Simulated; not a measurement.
**What ScAlB4 (built on the sites of a database entry of ScB2) distorts into**

Which phase does ScAlB4 (built on the sites of a database entry of ScB2) fall into along its unstable mode, and how much energy does it gain?

Program: an electronic-structure code. Level of theory: DFT LDA, scalar-relativistic, plane waves, PAW. Results are calculated unless marked as measured.

The structure was built from a prototype and need not be the compound's stable phase.

### Step 1. Starting point

It takes space group F-43m (No. 216, cubic). The conventional cell has a = 5.989 Å, b = 5.989 Å, c = 5.989 Å, α = 90.00°, β = 90.00°, γ = 90.00°. Nearest to Sc lie 12 B at 2.52 Å and 4 Al at 2.59 Å. Al has 12 B at 2.46 Å and 4 Sc at 2.59 Å nearest. B has 6 B at 1.80 to 2.43 Å and 3 Al at 2.46 Å and 3 Sc at 2.52 Å nearest. Farther neighbours are not listed.

### Step 2. The dispersion

The cell comes from relaxations at this level that are not shown. Stability and thermal properties need the whole zone. Linear response on a 4×4×4 q mesh gives force constants as far as a supercell of that size would.

File input.yaml:

```yaml
crystal:
  lattice:
    - [0.0, 2.9945439792, 2.9945439792]
    - [2.9945439792, 0.0, 2.9945439792]
    - [2.9945439792, 2.9945439792, 0.0]
  atoms:
    - { symbol: Sc, position: [0.25, 0.25, 0.25] }
    - { symbol: Al, position: [0.0, 0.0, 0.0] }
    - { symbol: B, position: [0.6435638331, 0.6435638331, 0.6435638331] }
    - { symbol: B, position: [0.0693085008, 0.6435638331, 0.6435638331] }
    - { symbol: B, position: [0.6435638331, 0.0693085008, 0.6435638331] }
    - { symbol: B, position: [0.6435638331, 0.6435638331, 0.0693085008] }
kpoints:
  mp_grid: { grid: [12, 12, 12] }
hamiltonian:
  xc: lda
scf:
  occupations: { method: methfessel_paxton, width: 0.2 }
output:
  eigenvalues: true
phonons:
  method: dfpt
  qmesh: [4, 4, 4]
  temperatures: { t_max: 1000, t_step: 50 }
  qpath:
    path:
      - [[0.0, 0.0, 0.0], [-0.5, -0.5, 0.0], [-0.375, -0.375, 0.25]]
      - [[-0.375, 0.0, 0.375], [0.0, 0.0, 0.0], [0.0, 0.0, 0.5], [-0.5, -0.25, 0.25], [-0.5, -0.5, 0.0]]
    npoints: 10
```

Started as:

```console
> dft run input.yaml --threads 8 --pin off --max-ram 14336MiB --backend cpu --events-out ev --progress --plain --runs-dir out
```

Numbers of over 12 decimals in the logs are rounded to 6 here.

The program printed:

```text
Warning: phonons: the dynamical matrix that this run interpolates holds no multipole term above the dipole-dipole one, and a site of this crystal is no centre of inversion, so its interpolated transverse optical and acoustic branches and sound speeds can stay off near Gamma, and the density of states and the thermodynamics with them. What a run solves at a wave vector of phonons.qpoints, Gamma apart, where the deck admits one, is free of this, and under fd what a larger phonons.supercell samples
Engine: dft, aarch64-unknown-linux-gnu
Pseudopotentials: kind: paw
Pseudopotential: Sc, paw, valence charge 11, recommended cutoff 420 eV (normal), Sc.paw
Pseudopotential: Al, paw, valence charge 3, recommended cutoff 420 eV (normal), Al.paw
Pseudopotential: B, paw, valence charge 3, recommended cutoff 420 eV (normal), B.paw
Functional definition: SPW92
  exchange = slater_x
  correlation = pw_c
Crystal: 6 atoms, lattice volume = 53.706 Å³
Basis set: ecut = 420 eV, 1067 PW (Γ), exchange–correlation on 60×60×60 points (8 copies of the dense FFT grid, shifted against one another)
Bands: 19, of which v1, the nominal top of the filled ones, is band 13 counted from 1 (12 counted from 0)
Symmetry: 24 space group operations
k-points: 72 of 1728 (time reversal used)
Non-local potential: Sc, projectors of the file, l = 0: 3, l = 1: 2, l = 2: 3, l = 3: 1
Non-local potential: Al, projectors of the file, l = 0: 2, l = 1: 2, l = 2: 1
Non-local potential: B, projectors of the file, l = 0: 2, l = 1: 2, l = 2: 1
PAW form: soft (Blöchl's): semilocal exchange-correlation on the pseudo side does not see the compensation charge
PAW frozen core: Sc, regenerated for the run's functional, and the local potential with it (the file was generated under x = pbe(κ = 0.804, μ = 0.219515), c = pbe(β = 0.066725))
PAW frozen core: Al, regenerated for the run's functional, and the local potential with it (the file was generated under x = pbe(κ = 0.804, μ = 0.219515), c = pbe(β = 0.066725))
PAW frozen core: B, regenerated for the run's functional, and the local potential with it (the file was generated under x = pbe(κ = 0.804, μ = 0.219515), c = pbe(β = 0.066725))
PAW one-centre angular grid: Sc, 590 points (default); XC on 64 Gauss nodes
PAW one-centre angular grid: Al, 110 points (default); XC on 64 Gauss nodes
PAW one-centre angular grid: B, 110 points (default); XC on 64 Gauss nodes
Initial density: superposition of atomic densities (neutral atoms: chi_scale 0, normalization atom), corrected by the library's trained network
Initial wavefunctions: pseudopotential atomic-orbital guess
Functional: x = slater, c = lda
SCF iter   1: F=—  HF=-3198.717395 eV  |F-HF|=—  |Δ(HF+E_count)|=         —  Δρ=9.08e-3  dr2=7.59e-2  ethr=1.77e-3  ⟨swp⟩=5.3  Hψ=6925  notcnv=0
preconditioner: auto → Kerker (q_TF=auto, 2.418 Å⁻¹)  [metal: Δε(μ)=0.031 eV  Ē_g=8.705 eV  σ=0.200 eV  W_gap=0.13  n_scr=14 (ndim 8)  ℏωp=21.5 eV  f_vac=0.000  D(μ)=1.78/eV (n_scr^D=14)]
SCF iter   2: F=—  HF=-3198.699818 eV  |F-HF|=—  |Δ(HF+E_count)|=   1.76e-2  S|Δr|=    0.00e0  Δρ=4.78e-3  dr2=1.97e-2  ethr=2.92e-4  ⟨swp⟩=1.0  Hψ=1944  notcnv=0
SCF iter   3: F=—  HF=-3198.693105 eV  |F-HF|=—  |Δ(HF+E_count)|=   6.71e-3  S|Δr|=    0.00e0  Δρ=1.32e-3  dr2=1.74e-3  ethr=7.57e-5  ⟨swp⟩=2.5  Hψ=1846  notcnv=0
SCF iter   4: F=—  HF=-3198.692485 eV  |F-HF|=—  |Δ(HF+E_count)|=   6.20e-4  S|Δr|=    0.00e0  Δρ=3.40e-4  dr2=4.38e-5  ethr=6.71e-6  ⟨swp⟩=2.0  Hψ=1779  notcnv=0
SCF iter   5: F=—  HF=-3198.692477 eV  |F-HF|=—  |Δ(HF+E_count)|=   8.13e-6  S|Δr|=    0.00e0  Δρ=3.90e-5  dr2=4.32e-7  ethr=1.68e-7  ⟨swp⟩=2.3  Hψ=1895  notcnv=0
SCF iter   6: F=—  HF=-3198.692476 eV  |F-HF|=—  |Δ(HF+E_count)|=   6.79e-7  S|Δr|=    0.00e0  Δρ=3.62e-6  dr2=4.74e-9  ethr=1.66e-9  ⟨swp⟩=1.3  Hψ=1471  notcnv=0
SCF iter   7: F=—  HF=-3198.692476 eV  |F-HF|=—  |Δ(HF+E_count)|=  9.48e-10  S|Δr|=    0.00e0  Δρ=8.01e-7  dr2=4.09e-10  ethr=1.82e-11  ⟨swp⟩=2.1  Hψ=1848  notcnv=0
SCF iter   8: F=—  HF=-3198.692476 eV  |F-HF|=—  |Δ(HF+E_count)|=  7.96e-11  S|Δr|=    0.00e0  Δρ=1.30e-7  dr2=1.11e-11  ethr=1.57e-12  ⟨swp⟩=3.0  Hψ=2347  notcnv=0
SCF iter   9: F=-3198.692476 eV  HF=-3198.692476 eV  |F-HF|=4.55e-13  |Δ(HF+E_count)|=  2.73e-12  S|Δr|=    0.00e0  Δρ=1.69e-8  dr2=1.73e-13  ethr=1.00e-12  ⟨swp⟩=8.6  Hψ=5893  notcnv=0
SCF 1 converged in 9 iterations: F = -3198.692476 eV  dr2 = 1.73e-13
  greatest PAW one-centre occupation: 0.998 electrons in one spin orbital (limit 2), on the Sc atom at site 0 (counted from 0), in its partial waves of l = 0
Initial density: read from a saved state, or passed on in memory by an earlier SCF of this step, an earlier step, the calling program or the single point that the run made first
iter 1 solved again at ethr=9.25e-9 eV; its pass at ethr=3.10e-3 eV (dr2=2.40e-6 eV) is discarded
SCF iter   1: F=—  HF=-3198.692476 eV  |F-HF|=—  |Δ(HF+E_count)|=         —  Δρ=1.01e-7  dr2=7.60e-12  ethr=9.25e-9  ⟨swp⟩=3.0  Hψ=10249  notcnv=0
eigensolver tolerance schedule: the retry pair's looser diagonalisation over-reported the residual by 316439.77 of it (diagonalisation noise at 16.79 of the residual, at the tolerance the schedule requests for it); recorded, not acted on — ethr = c·dr2/N_el stays at c = 1.0e-1
preconditioner: auto → Kerker (q_TF=auto, 2.418 Å⁻¹)  [metal: Δε(μ)=0.026 eV  Ē_g=8.731 eV  σ=0.200 eV  W_gap=0.11  n_scr=14 (ndim 8)  ℏωp=21.5 eV  f_vac=0.000  D(μ)=1.80/eV (n_scr^D=14)]
SCF iter   2: F=-3198.692476 eV  HF=-3198.692476 eV  |F-HF|=9.09e-13  |Δ(HF+E_count)|=   7.41e-8  S|Δr|=    0.00e0  Δρ=3.77e-8  dr2=1.20e-12  ethr=1.00e-12  ⟨swp⟩=6.4  Hψ=5329  notcnv=0
SCF 2 converged in 2 iterations: F = -3198.692476 eV  dr2 = 1.20e-12
phonons: the bands overlap, so this run is a metal and interpolates without the dipole-dipole term. If the crystal is really an insulator or semiconductor, its LO-TO splitting is missing
NSCF: frozen V_eff on 72 k-points
NSCF: frozen V_eff on 476 k-points
DFPT response loops at q = (0, 0, 0) (fractional): preconditioner auto → Kerker (q_TF=auto, 2.418 Å⁻¹) (partly filled bands, converged f_vac=0.000); β = 1.00, the filter's whole step (`scf.mixing.beta` (0.50) is not read by the response loops under this deck's `scf.mixing.preconditioner`; to damp them name `kerker` or `kerker_dos`, under which they read `scf.mixing.beta`, and type it under 1.00, their step now; both keys bind the ground state too); Broyden in place of MSR1
NSCF: frozen V_eff on 3456 k-points
DFPT response loops at q = (0, 0, 0.25) (fractional): mixed as the last ones told, above
NSCF: frozen V_eff on 1736 k-points
DFPT response loops at q = (0, 0, -0.5) (fractional): mixed as the last ones told, above
NSCF: frozen V_eff on 3456 k-points
DFPT response loops at q = (0, 0.25, 0.25) (fractional): mixed as the last ones told, above
NSCF: frozen V_eff on 3456 k-points
DFPT response loops at q = (0, 0.25, -0.5) (fractional): mixed as the last ones told, above
NSCF: frozen V_eff on 3456 k-points
DFPT response loops at q = (0, 0.25, -0.25) (fractional): mixed as the last ones told, above
NSCF: frozen V_eff on 1736 k-points
DFPT response loops at q = (0, -0.5, -0.5) (fractional): mixed as the last ones told, above
NSCF: frozen V_eff on 3456 k-points
DFPT response loops at q = (0.25, -0.5, -0.25) (fractional): mixed as the last ones told, above
SCF converged after 9 iterations
Stability not checked: this state was not tested for a lower state beside it, because cold or Methfessel-Paxton smearing, or corrected tetrahedra, fill the levels in a way that the test cannot read (fill_not_monotonic; see scf.lower_state_search)
Free energy (F): -3198.692476 eV
Harris-Foulkes:  -3198.692476 eV  (|F-HF|=4.55e-13)
Internal energy: -3198.694929 eV  (E = F + TS)
E sigma→0 (E₀):  -3198.693089 eV
Entropy (-TS):   0.002453 eV (0.409 meV/atom)
Fermi energy:    12.222301 eV
--- Per-component energies (eV) ---
  E_band       = -32.166734
  E_kinetic    = 489.713892
  E_local      = -841.804121  (includes V_loc(G=0)·N_el)
  E_nonlocal   = 144.654187
  E_hartree    = 313.296894
  E_xc         = -275.360476
  E_vxc        = -316.704308  (∫ρ·V_xc dr)
  E_paw        = -1644.009712  (= ΣΔE_a)
  E_vpaw       = -134.620151  (= ΣTr[D̂ρ^β])
  E_aug_tail   = -0.000009  (compensation charges beyond the density's cutoff)
  E_ewald      = -1385.729559
  E_core_change = 0.543976  (= ΣΔE_core)
  E_smearing   = 0.002453  (= −TS)
  E_closure    = 0.000000  (closes the sum)
  Σ components = -3198.692476   (vs F -3198.692476, Δ=0.00e0)
--- Band table (eV; the first three rows and the last of 72) ---
  k-point 0: bands = [... 9 lower, 9.2906, 9.2906, 9.4030, 9.4030, 9.4030, 12.4498, 16.8860, 16.8860, ... 2 higher]
  k-point 1: bands = [... 9 lower, 9.0881, 9.0881, 9.7415, 9.7966, 9.7966, 12.7713, 16.4473, 16.7726, ... 2 higher]
  k-point 2: bands = [... 9 lower, 9.0402, 9.0402, 10.3667, 10.3667, 10.4286, 13.6600, 15.6333, 16.4438, ... 2 higher]
  k-point 71: bands = [... 9 lower, 9.6759, 9.8450, 10.5492, 12.0897, 14.1696, 14.5700, 15.6027, 15.6264, ... 2 higher]
--- Phonons (Γ-DFPT): 3 representative perturbations + reference (Σ response iterations 9) ---
  ASR residual: 1.492e-5 → 0.000e0 eV/Å²; symmetrization residual: 9.686e-7 eV/Å²
  ASR residual per site (eV/Å²): 1.49e-5 4.76e-6 1.81e-6 1.81e-6 1.81e-6 1.81e-6
  Γ frequencies (cm⁻¹): 0.00 0.00 0.00 239.11 239.11 239.11 323.32 323.32 323.32 356.90 356.90 413.60 413.60 413.60 454.58 454.58 454.58 660.88
--- Phonons (arbitrary-q DFPT): 8 irreducible q on the 4×4×4 mesh ---
  q = [0.0000, 0.0000, 0.0000] (star 1, of the zone-centre solve; hermiticity 1.07e-7, symmetrization 4.79e-13): -0.00 -0.00 -0.00 239.11 239.11 239.11 323.32 323.32 323.32 356.90 356.90 413.60 413.60 413.60 454.58 454.58 454.58 660.88
  q = [0.0000, 0.0000, 0.2500] (star 8, 5 solved perturbations in 5472 linear systems a pass and spin channel, the states on 1728 of 1728 k-point pairs; hermiticity 8.24e-8, symmetrization 4.90e-14): 34.46 96.68 96.68 204.02 204.02 235.06 286.68 286.68 299.82 377.44 380.76 380.76 434.78 434.78 485.15 490.06 490.06 697.59
  q = [0.0000, 0.0000, -0.5000] (star 4, 5 solved perturbations in 2772 linear systems a pass and spin channel, the states on 868 of 1728 k-point pairs; hermiticity 8.56e-8, symmetrization 9.72e-14): -37.85 153.64 153.64 229.34 229.34 244.03 272.03 338.84 338.84 346.45 358.48 358.48 441.38 441.38 495.64 519.36 519.36 719.18
  q = [0.0000, 0.2500, 0.2500] (star 6, 8 solved perturbations in 6936 linear systems a pass and spin channel, the states on 1728 of 1728 k-point pairs; hermiticity 1.41e-7, symmetrization 1.66e-8): -140.32 -140.32 192.45 192.45 218.79 225.10 240.13 289.55 289.55 352.09 398.32 423.14 423.14 452.68 482.97 512.44 512.44 710.04
  q = [0.0000, 0.2500, -0.5000] (star 24, 11 solved perturbations in 15840 linear systems a pass and spin channel, the states on 1728 of 1728 k-point pairs; hermiticity 1.33e-7, symmetrization 1.02e-13): -233.15 -111.43 67.81 180.14 184.37 254.46 260.44 295.90 327.89 359.73 393.91 401.13 434.09 480.20 501.68 536.97 549.15 733.31
  q = [0.0000, 0.2500, -0.2500] (star 12, 10 solved perturbations in 10824 linear systems a pass and spin channel, the states on 1728 of 1728 k-point pairs; hermiticity 1.09e-7, symmetrization 1.83e-8): -203.22 -49.51 77.80 180.03 210.34 247.33 251.15 303.31 328.75 342.49 379.58 407.34 442.26 459.33 511.34 518.62 544.97 723.05
  q = [0.0000, -0.5000, -0.5000] (star 3, 6 solved perturbations in 2230 linear systems a pass and spin channel, the states on 868 of 1728 k-point pairs; hermiticity 1.69e-7, symmetrization 2.25e-14): -184.60 -184.60 -127.06 177.15 177.15 268.01 268.01 276.97 330.30 367.01 397.23 418.35 418.35 453.84 495.19 557.27 557.27 742.96
  q = [0.2500, -0.5000, -0.2500] (star 6, 6 solved perturbations in 4148 linear systems a pass and spin channel, the states on 1728 of 1728 k-point pairs; hermiticity 1.21e-7, symmetrization 7.48e-14): -322.12 -122.27 121.11 148.12 161.69 236.41 261.63 304.78 319.82 383.59 393.79 410.10 477.66 487.38 523.85 537.95 555.94 744.38
  sum rule: each row above includes the acoustic sum rule's correction from the zone centre's row sums; it moved no ω² by more than (0.30 cm⁻¹)²
  mesh force constants: q→R imaginary residual 1.29e-18; ASR residual 1.492e-5 → 0.000e0 eV/Å²; symmetrization residual 5.329e-15 eV/Å²
  interpolated dispersion: 62 rows × 18 modes
  density of states and harmonic sums: on the 20×20×20 q-mesh, interpolated from the force constants of a 4×4×4 supercell (no non-analytic term)
  largest difference from the sums on the solved wave vectors: F 1.64e-2 eV, S 2.06e-5 and C_V 8.01e-6 eV/K
  zero-point energy: 0.369394 eV/cell   skipped modes (ω ≤ 0): 457, of them read as no rigid motion or as one in doubt: 454 (1.799e0 modes/cell left out, lowest -322.12 cm⁻¹)   left out of the sums: 1.00e-1 of the cell's modes: C_V's classical limit lies that fraction below 3 k_B per atom; for a crystal, a wire or a layer, F and S can be off by more, and a phonons.interpolated_qmesh denser along its periods is the remedy for the sampling
```

Run time: 20 min. Hardware: 8 threads of Arm Neoverse N1, shared host; peak memory 4.7 GiB.

Numbers from this step:

```yaml
volume_per_atom: 8.951 Å³
gap_on_the_k_mesh: 0 eV
sum_rule_residual_before_enforcement: 1.49e-5 eV/Å²
lowest_frequency_on_the_path: -322.1 cm⁻¹
point_group: -43m
highest_frequency_on_the_path_or_at_a_solved_wavevector: 744.4 cm⁻¹
highest_optical_mode_at_the_zone_centre_no_lo_to_term: 660.9 cm⁻¹
lowest_optical_zone_centre_mode: 239.1 cm⁻¹
lowest_mode_on_the_q_mesh_acoustic_modes_at_gamma_apart: -322.1 cm⁻¹
```

Frequencies (cm⁻¹) solved at each irreducible wavevector; negative means imaginary. Frequencies by wavevector, by row:

| q in reciprocal lattice units | star | mode 1 | mode 2 | mode 3 | mode 4 | mode 16 | mode 17 | mode 18 |
| --- | --- | --- | --- | --- | --- | --- | --- | --- |
| 0 0 0 | 1 | 0 | 0 | 0 | 239.1 | 454.6 | 454.6 | 660.9 |
| 0 0 0.25 | 8 | 34.5 | 96.7 | 96.7 | 204 | 490.1 | 490.1 | 697.6 |
| 0 0 -0.5 | 4 | -37.9 | 153.6 | 153.6 | 229.3 | 519.4 | 519.4 | 719.2 |
| 0 0.25 0.25 | 6 | -140.3 | -140.3 | 192.4 | 192.4 | 512.4 | 512.4 | 710 |
| 0 0.25 -0.5 | 24 | -233.2 | -111.4 | 67.8 | 180.1 | 537 | 549.1 | 733.3 |
| 0 0.25 -0.25 | 12 | -203.2 | -49.5 | 77.8 | 180 | 518.6 | 545 | 723 |
| 0 -0.5 -0.5 | 3 | -184.6 | -184.6 | -127.1 | 177.2 | 557.3 | 557.3 | 743 |
| 0.25 -0.5 -0.25 | 6 | -322.1 | -122.3 | 121.1 | 148.1 | 538 | 555.9 | 744.4 |

Interpolated from a 4×4×4 q mesh. The phonon branches at the labelled points (cm⁻¹):

| point | branch 1 | branch 2 | branch 3 | branch 4 | branch 15 | branch 16 | branch 17 | branch 18 |
| --- | --- | --- | --- | --- | --- | --- | --- | --- |
| Γ | 0 | 0 | 0 | 239 | 455 | 455 | 455 | 661 |
| halfway | -140 | -140 | 192 | 192 | 483 | 512 | 512 | 710 |
| X | -185 | -185 | -127 | 177 | 495 | 557 | 557 | 743 |
| halfway | -234 | -172 | -103 | 170 | 492 | 553 | 559 | 743 |
| U | -283 | -141 | 41 | 175 | 511 | 543 | 560 | 742 |
| jump to K | -283 | -141 | 41 | 175 | 511 | 543 | 560 | 742 |
| halfway | -142 | 111 | 114 | 159 | 489 | 501 | 521 | 708 |
| Γ | 0 | 0 | 0 | 239 | 455 | 455 | 455 | 661 |
| halfway | 34 | 97 | 97 | 204 | 485 | 490 | 490 | 698 |
| L | -38 | 154 | 154 | 229 | 496 | 519 | 519 | 719 |
| halfway | -240 | -65 | 127 | 170 | 516 | 527 | 548 | 732 |
| W | -322 | -122 | 121 | 148 | 524 | 538 | 556 | 744 |
| halfway | -271 | -121 | -109 | 158 | 491 | 553 | 556 | 744 |
| X | -185 | -185 | -127 | 177 | 495 | 557 | 557 | 743 |

Symmetry leaves 8 wavevectors to solve. The lowest mode among them, the acoustic zeros apart, lies at q = (0.25, -0.5, -0.25) and is imaginary, 322.1i cm⁻¹, so the energy falls along it.

### Step 3. The mode frozen in, largest atomic shift 0 Å

The mode followed lies at q = (0, -0.5, -0.5) with frequency 184.6i cm⁻¹ and is 2-fold degenerate, one of the unstable modes though not the softest. At small amplitude the distorted cell has space group no. 31 by a symmetry search on the positions. The undistorted cell that holds it gives the zero of energy on the same k mesh.

System of this step: ScAlB4 (built on the sites of a database entry of ScB2). The structure is cubic, space group F-43m (No. 216). The conventional cell has a = 5.989 Å, b = 5.989 Å, c = 5.989 Å, α = 90.00°, β = 90.00°, γ = 90.00°. Nearest to Sc lie 12 B at 2.52 Å and 4 Al at 2.59 Å. Nearest to Al lie 12 B at 2.46 Å and 4 Sc at 2.59 Å. B has 6 B at 1.80 to 2.43 Å and 3 Al at 2.46 Å and 3 Sc at 2.52 Å nearest. Farther neighbours are not listed.

File input.yaml:

```yaml
crystal:
  lattice:
    - [0.0, -2.9945439792, -2.9945439792]
    - [0.0, 2.9945439792, -2.9945439792]
    - [5.9890879585, 0.0, 0.0]
  atoms:
    - { symbol: Sc, position: [0.0, 0.5, 0.75] }
    - { symbol: Sc, position: [0.5, 0.0, 0.25] }
    - { symbol: Al, position: [0.5, 0.5, 0.5] }
    - { symbol: Al, position: [0.0, 0.0, 0.0] }
    - { symbol: B, position: [0.2128723338, 0.5, 0.1435638331] }
    - { symbol: B, position: [0.7128723338, 0.0, 0.6435638331] }
    - { symbol: B, position: [0.7871276662, 0.5, 0.1435638331] }
    - { symbol: B, position: [0.2871276662, 0.0, 0.6435638331] }
    - { symbol: B, position: [0.5, 0.7871276662, 0.8564361669] }
    - { symbol: B, position: [0.0, 0.2871276662, 0.3564361669] }
    - { symbol: B, position: [0.5, 0.2128723338, 0.8564361669] }
    - { symbol: B, position: [0.0, 0.7128723338, 0.3564361669] }
kpoints:
  mp_grid: { grid: [8, 8, 6] }
hamiltonian:
  xc: lda
scf:
  occupations: { method: methfessel_paxton, width: 0.2 }
output:
  forces: true
  stress: true
  eigenvalues: true
```

The program printed:

```text
[...]
Crystal: 12 atoms, lattice volume = 107.412 Å³
Basis set: ecut = 420 eV, 2101 PW (Γ)
Bands: 38, of which v1, the nominal top of the filled ones, is band 26 counted from 1 (25 counted from 0)
Symmetry: 16 space group operations
[...]
k-points: 60 of 384 (time reversal used)
[...]
k-point 0: bands = [... 22 lower, 9.4032, 9.4032, 11.4172, 12.2434, 12.4505, 13.8318, 13.8318, 14.7868, ... 8 higher]
  k-point 1: bands = [... 22 lower, 9.7291, 10.0377, 11.1644, 11.9029, 12.8624, 13.5454, 13.5454, 14.8102, ... 8 higher]
  k-point 2: bands = [... 22 lower, 10.5201, 10.6283, 10.7040, 11.3897, 12.6478, 12.6478, 13.9053, 14.9560, ... 8 higher]
  k-point 59: bands = [... 22 lower, 10.5482, 10.5482, 12.0879, 12.0879, 14.1672, 14.1672, 14.5696, 14.5696, ... 8 higher]
[key lines of the parts left out:]
SCF converged after 6 iterations
Free energy (F): -6397.388137 eV
Fermi energy:    12.247570 eV
P = ⅓ Tr σ = -0.0394 GPa (-0.394 kbar)
```

Elapsed: 5.3 s, on 8 threads; peak memory 0.56 GiB.

Numbers from this step:

- pressure: -0.03939 GPa
- energy from the undistorted cell: 0 meV/atom

The run ends at a pressure of -0.04 GPa, with forces up to 0.032 eV/Å.

(Part 1 of 3 ends here.)

[Logs are printed without paths, hosts, clocks, repeated set-up lines and the standing remarks that a program may print on its own settings, such as how far it seeks lower states.]

[Hosts, paths, dates, database ids (printed as entryN), source tags and the programs' standing remarks are cut or masked in the printed files.]
